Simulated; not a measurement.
# Angle-resolved view of ZrS2 on MoS2, part 3 of 5

Wanted: the spectral function of ZrS2 on MoS2 in each sheet's zone.

DFT, PBE, plane-wave PAW, default files, scalar-relativistic (the session's first sound run).

So far, ionisation potential, upper face (eV): step 2 (relaxation) 5.96.

## (3) Unfolding onto the small cell (continued)

Maxima picked by a test of local sharpness, so broad peaks and shoulders can be missing; peaks within 0.45 eV of a curve's cut are left out. Valence peaks, by row:

| photon energy (eV) | binding energy (eV) | height (% of the maximum within 13 eV) | main shell | its share (%) |
| --- | --- | --- | --- | --- |
| 21.2 | 5.146 | 32.9 | S 3p | 47.12 |
| 21.2 | 2.846 | 100 | S 3p | 45.97 |
| 21.2 | 1.596 | 69.35 | S 3p | 67.85 |
| 21.2 | 0.8965 | 56.39 | S 3p | 50.79 |
| 40.8 | 27.3 | 199.4 | Zr 4p | 99.7 |
| 40.8 | 11.95 | 61.55 | S 3s | 67.66 |
| 40.8 | 5.196 | 31.25 | Mo 4d | 75.82 |
| 40.8 | 2.846 | 100 | Zr 4d | 59.86 |
| 40.8 | 0.7965 | 53.93 | Mo 4d | 74.73 |
| 1487 | 27.3 | 145.1 | Zr 4p | 99.52 |
| 1487 | 12.05 | 100 | S 3s | 90.87 |
| 1487 | 5.196 | 27.18 | Mo 4d | 53.16 |
| 1487 | 2.846 | 55.45 | S 3p | 40.1 |
| 1487 | 1.796 | 44.18 | S 3p | 49.95 |
| 1487 | 0.8465 | 41.56 | Mo 4d | 57.25 |
| 5950 | 27.3 | 124.8 | Zr 4p | 99.58 |
| 5950 | 12.1 | 100 | S 3s | 95.51 |
| 5950 | 5.196 | 9.56 | Mo 4d | 37.7 |
| 5950 | 3.896 | 19.96 | S 3s | 39.46 |
| 5950 | 1.796 | 13.82 | S 3p | 34.78 |
| 5950 | 0.8465 | 12.02 | Mo 4d | 49.38 |
| 9252 | 27.3 | 106.3 | Zr 4p | 99.51 |
| 9252 | 12.1 | 100 | S 3s | 95.72 |
| 9252 | 5.196 | 7.403 | S 3s | 32.4 |
| 9252 | 3.896 | 16.83 | S 3s | 47.24 |
| 9252 | 1.796 | 10.13 | S 3s | 39.61 |
| 9252 | 0.8465 | 8.188 | Mo 4d | 40.88 |

The planar mean, electrostatic potential oscillates, so the rows of the table below give means over windows of 1 Å about each position, cut where the curve ends. Its maxima inside the range that stand out by 2 % of the span (Å: eV): 7.7: -6.30, 9.4: -6.34, 11.7: 5.22. Its minima: 7.1: -8.03, 8.5: -18.8, 10.0: -8.05, 14.8: -13.8.

From the valence-band maximum. The planar mean, electrostatic potential by z; means over each step:

z (Å), planar mean, electrostatic potential (eV) and a bar from the least value:
```
        0        5.9 ##############################
        1        5.9 ##############################
        2        5.9 ##############################
        3        5.9 ##############################
        4        5.8 ##############################
        5        5.7 ##############################
        6        2.2 ########################
        7       -7.1 #########
        8      -11.7 #
        9      -12.5 
       10       -7.3 #########
       11        1.5 #######################
       12        4.4 ############################
       13       -3.3 ###############
       14       -8.0 #######
       15      -10.9 ###
       16       -5.3 ############
       17        2.2 ########################
       18        5.8 ##############################
       19        6.0 ##############################
       20        6.0 ##############################
       21        6.0 ##############################
       22        6.0 ##############################
       23        5.9 ##############################
```

Shapes are the site's partial DOS without matrix elements, which overweights lines from ligand s bands. Table of intensity by emission energy less the core level's binding energy, zero at the valence-band maximum; read off at these points; values in % of the unpolarised maximum:

| emission energy less the core level's binding energy (eV) | S K-beta | S K-beta, E along x | S K-beta, E along y | S K-beta, E along z | S L2,3 | Zr L-beta2 | Mo L-beta2 |
| --- | --- | --- | --- | --- | --- | --- | --- |
| -29.0 | 0.256 | 0.255 | 0.255 | 0.259 | 0.135 | 0.378 | 0.414 |
| -28.0 | 0.534 | 0.532 | 0.532 | 0.537 | 0.287 | 0.515 | 0.453 |
| -27.0 | 0.656 | 0.677 | 0.677 | 0.613 | 0.358 | 0.573 | 0.497 |
| -26.0 | 0.342 | 0.354 | 0.354 | 0.320 | 0.190 | 0.492 | 0.548 |
| -25.0 | 0.220 | 0.223 | 0.223 | 0.213 | 0.162 | 0.450 | 0.608 |
| -24.0 | 0.186 | 0.187 | 0.187 | 0.185 | 0.172 | 0.459 | 0.680 |
| -23.0 | 0.181 | 0.180 | 0.180 | 0.181 | 0.197 | 0.496 | 0.767 |
| -22.0 | 0.188 | 0.187 | 0.187 | 0.190 | 0.235 | 0.554 | 0.873 |
| -21.0 | 0.202 | 0.201 | 0.201 | 0.205 | 0.289 | 0.635 | 1.01 |
| -20.0 | 0.224 | 0.222 | 0.222 | 0.228 | 0.368 | 0.743 | 1.18 |
| -19.0 | 0.253 | 0.250 | 0.250 | 0.258 | 0.487 | 0.892 | 1.41 |
| -18.0 | 0.291 | 0.288 | 0.288 | 0.299 | 0.678 | 1.10 | 1.73 |
| -17.0 | 0.344 | 0.339 | 0.339 | 0.356 | 1.01 | 1.42 | 2.22 |
| -16.0 | 0.425 | 0.415 | 0.415 | 0.445 | 1.71 | 1.95 | 3.02 |
| -15.0 | 0.578 | 0.554 | 0.554 | 0.627 | 3.72 | 2.93 | 4.56 |
| -14.0 | 0.988 | 0.923 | 0.923 | 1.12 | 13.1 | 5.14 | 7.96 |
| -13.0 | 1.82 | 1.72 | 1.72 | 2.03 | 46.4 | 10.9 | 14.9 |
| -12.0 | 2.05 | 1.79 | 1.79 | 2.56 | 98.1 | 19.1 | 18.1 |
| -11.0 | 1.36 | 1.28 | 1.28 | 1.53 | 19.6 | 13.1 | 11.8 |
| -10.0 | 1.44 | 1.44 | 1.44 | 1.44 | 4.62 | 7.15 | 8.79 |
| -9.0 | 1.94 | 1.98 | 1.98 | 1.86 | 2.11 | 5.69 | 9.25 |
| -8.0 | 3.04 | 3.15 | 3.15 | 2.82 | 1.24 | 6.29 | 12.6 |
| -7.0 | 6.02 | 6.39 | 6.39 | 5.26 | 0.874 | 8.90 | 21.8 |
| -6.0 | 21.0 | 23.1 | 23.1 | 16.8 | 1.35 | 15.9 | 45.4 |
| -5.0 | 47.5 | 52.0 | 52.0 | 38.6 | 2.39 | 36.3 | 71.9 |
| -4.0 | 80.8 | 76.7 | 76.7 | 89.0 | 7.81 | 76.1 | 87.8 |
| -3.1 | 99.0 | 104 | 104 | 88.7 | 4.15 | 99.7 | 99.3 |
| -3.0 | 99.3 | 104 | 104 | 90.1 | 3.97 | 99.9 | 99.7 |
| -2.0 | 96.9 | 93.6 | 93.6 | 104 | 3.94 | 68.7 | 97.9 |
| -1.7 | 99.9 | 93.6 | 93.6 | 112 | 3.91 | 57.0 | 96.9 |
| -1.5 | 97.8 | 89.4 | 89.4 | 114 | 3.40 | 50.1 | 96.7 |
| -1.0 | 74.5 | 64.0 | 64.0 | 95.6 | 2.18 | 35.1 | 96.8 |
| 0.0 | 19.7 | 16.4 | 16.4 | 26.4 | 0.575 | 15.6 | 66.2 |
| 1.0 | 5.62 | 5.05 | 5.05 | 6.76 | 0.165 | 7.99 | 28.0 |

Window up to 3.4 eV. Shell moments, by row:

| element | shell | occupied states an atom | centre of occupied part (eV) | rms width of occupied part (eV) | centre up to the window's top (eV) | rms width up to the window's top (eV) |
| --- | --- | --- | --- | --- | --- | --- |
| S | 3s | 1.756 | -11.5 | 2.851 | -11.18 | 3.527 |
| S | 3p | 4.37 | -3.046 | 2.261 | -2.194 | 2.893 |
| Mo | 5s | 0.518 | -9.626 | 4.67 | -8.454 | 5.705 |
| Mo | 5p* | 0.275 | -4.165 | 3.658 | -1.349 | 4.324 |
| Mo | 4d | 5.188 | -3.503 | 3.097 | -1.089 | 3.832 |
| Zr | 5s | 0.5462 | -8.678 | 4.925 | -7.263 | 5.925 |
| Zr | 4p | 5.872 | -27.32 | 0.1119 | -27.32 | 0.1119 |
| Zr | 5p* | 0.2919 | -4.077 | 3.578 | -1.398 | 4.259 |
| Zr | 4d | 2.718 | -4.299 | 3.374 | -0.1497 | 3.828 |

The broadened DOS, unweighted empty DOS by E, zero at the valence-band maximum; read off at these points:

| E (eV) | broadened DOS, unweighted empty DOS (states/eV/cell) |
| --- | --- |
| -0.97 | 0 |
| -0.87 | 0 |
| -0.67 | 0 |
| -0.57 | 0 |
| -0.47 | 0 |
| -0.27 | 1.9e-4 |
| -0.17 | 0.00103 |
| -0.07 | 0.00456 |
| 0.03 | 0.0172 |
| 0.23 | 0.151 |
| 0.33 | 0.356 |
| 0.43 | 0.719 |
| 0.63 | 1.93 |
| 0.73 | 2.66 |
| 0.83 | 3.37 |
| 1.03 | 4.77 |
| 1.13 | 5.41 |
| 1.23 | 5.93 |
| 1.43 | 6.63 |
| 1.53 | 7.11 |
| 1.63 | 7.95 |
| 1.83 | 11.4 |
| 1.93 | 13.8 |
| 2.03 | 16.5 |
| 2.13 | 18.9 |
| 2.33 | 22.2 |
| 2.43 | 23.1 |
| 2.53 | 23.6 |
| 2.73 | 24.2 |
| 2.83 | 24.1 |

Recipe: projected DOS times atomic cross section and asymmetry factor (linear light, 10° from the polarisation), occupied states only, Fermi edge at 77 K, a Lorentzian width of 0.2 eV growing by 0.05 eV per eV of binding energy, and a resolution of 0.15 eV. Each atom is damped by exp[−depth/(λ cos θ)], θ = 0° from the normal, λ from the universal curve. Curves are cut 10 eV under the photon energy, above any shell that the free atom's threshold puts out of reach, or at the lower edge of the window: 10.9 eV at 21.2 eV, 29.3 eV at 40.8 eV, 29.3 eV at 1486.7 eV, 29.3 eV at 5950 eV and 29.3 eV at 9251.7 eV. A star in tables and legends marks shells that hold the states left over by the projection (0.9 % of the filled ones), a stand-in for orbitals that the files don't project on. Matrix elements of the solid and inelastic losses aren't modelled, nor non-dipole terms, which matter above 3 keV.

How the area divides among the shells (%):

| shell | 21.2 eV | 40.8 eV | 1486.7 eV | 5950 eV | 9251.7 eV |
| --- | --- | --- | --- | --- | --- |
| S 3s | 0.0 | 9.4 | 26.6 | 38.1 | 42.7 |
| S 3p | 51.5 | 5.9 | 12.3 | 3.6 | 2.4 |
| Mo 5s | 0.0 | 0.0 | 0.4 | 1.3 | 1.9 |
| Mo 4d | 26.1 | 17.6 | 12.5 | 4.2 | 2.7 |
| Zr 5s | 0.0 | 0.2 | 0.5 | 1.2 | 1.7 |
| Zr 4p | 0.0 | 51.1 | 43.2 | 50.2 | 47.7 |
| Zr 4d | 22.2 | 15.7 | 4.4 | 1.1 | 0.7 |

Cross sections used, in Mb an electron:

| shell | 21.2 eV | 40.8 eV | 1486.7 eV | 5950 eV | 9251.7 eV |
| --- | --- | --- | --- | --- | --- |
| S 3s | - | 0.21 | 9.8e-4 | 3.4e-5 | 1.0e-5 |
| S 3p | 1.1 | 0.14 | 2.5e-4 | 2.5e-6 | 5.0e-7 |
| Mo 5s | 0.022 | 0.027 | 2.2e-4 | 1.5e-5 | 5.6e-6 |
| Mo 4d | 5.0 | 1.6 | 8.4e-4 | 8.0e-6 | 1.5e-6 |
| Zr 5s | 0.033 | 0.038 | 2.2e-4 | 1.5e-5 | 5.6e-6 |
| Zr 4p | - | 1.0 | 0.0024 | 8.2e-5 | 2.3e-5 |
| Zr 4d | 5.5 | 0.79 | 5.6e-4 | 4.9e-6 | 8.7e-7 |

Regions along c: top from 11.7 to 22.9 Å, bottom from 0.2 to 11.7 Å.

States with weight above 0.08 nearest the zero at K of the zone, within the window kept, -5.7 to 3.6 eV (levels that the program groups as degenerate share a row):

| E (eV) | weight, total | weight, top | weight, bottom |
| --- | --- | --- | --- |
| -1.85 | 0.44 | 0.20 | 0.24 |
| -1.83 | 0.86 | 0.25 | 0.61 |
| -1.52 | 0.93 | 0.00 | 0.93 |
| -0.97 | 0.26 | 0.00 | 0.26 |
| -0.97 | 0.13 | 0.00 | 0.13 |
| -0.71 | 0.37 | 0.01 | 0.36 |
| -0.70 | 0.73 | 0.02 | 0.70 |
| 0.00 | 0.17 | 0.00 | 0.17 |
| 2.00 | 0.50 | 0.50 | 0.00 |
| 2.01 | 0.50 | 0.50 | 0.00 |

States with weight above 0.08 nearest the zero at Γ of the zone, within the window kept, -5.7 to 3.6 eV (levels that the program groups as degenerate share a row):

| E (eV) | weight, total | weight, top | weight, bottom |
| --- | --- | --- | --- |
| -1.83 | 0.29 | 0.00 | 0.28 |
| -1.52 | 0.15 | 0.00 | 0.15 |
| -1.15 | 0.87 | 0.59 | 0.28 |
| -0.97 | 1.48 | 0.01 | 1.47 |
| -0.97 | 0.74 | 0.04 | 0.71 |
| -0.71 | 0.25 | 0.00 | 0.25 |
| -0.70 | 0.55 | 0.06 | 0.48 |
| -0.46 | 1.95 | 1.93 | 0.02 |
| 0.00 | 0.66 | 0.12 | 0.54 |
| 1.23 | 2.00 | 2.00 | 0.00 |

The largest force component on a free atom is 0.109 eV/Å. The relaxation held a dispersion term that this run leaves out, so the two needn't agree; the term doesn't enter the levels.

Cost of the run (SCF, states at listed k-points and DOS, PBE, Zr3Mo4S14, 21 atoms, k-mesh 6×6×1, cutoff 420 eV): 4 min of wall time on 4 threads of Arm Neoverse V1, shared host.

(Continued in part 4 of 5.)

[Logs are printed without paths, hosts, clocks, repeated set-up lines and the standing remarks that a program may print on its own settings, such as how far it seeks lower states.]

[Hosts, paths, dates, database ids (printed as entryN), source tags and the programs' standing remarks are cut or masked in the printed files.]

[Maps of the electrostatic potential energy from the program leave out the sawtooth potential of an applied field or a dipole correction, so their vacuum need not be flat; work functions include it.]
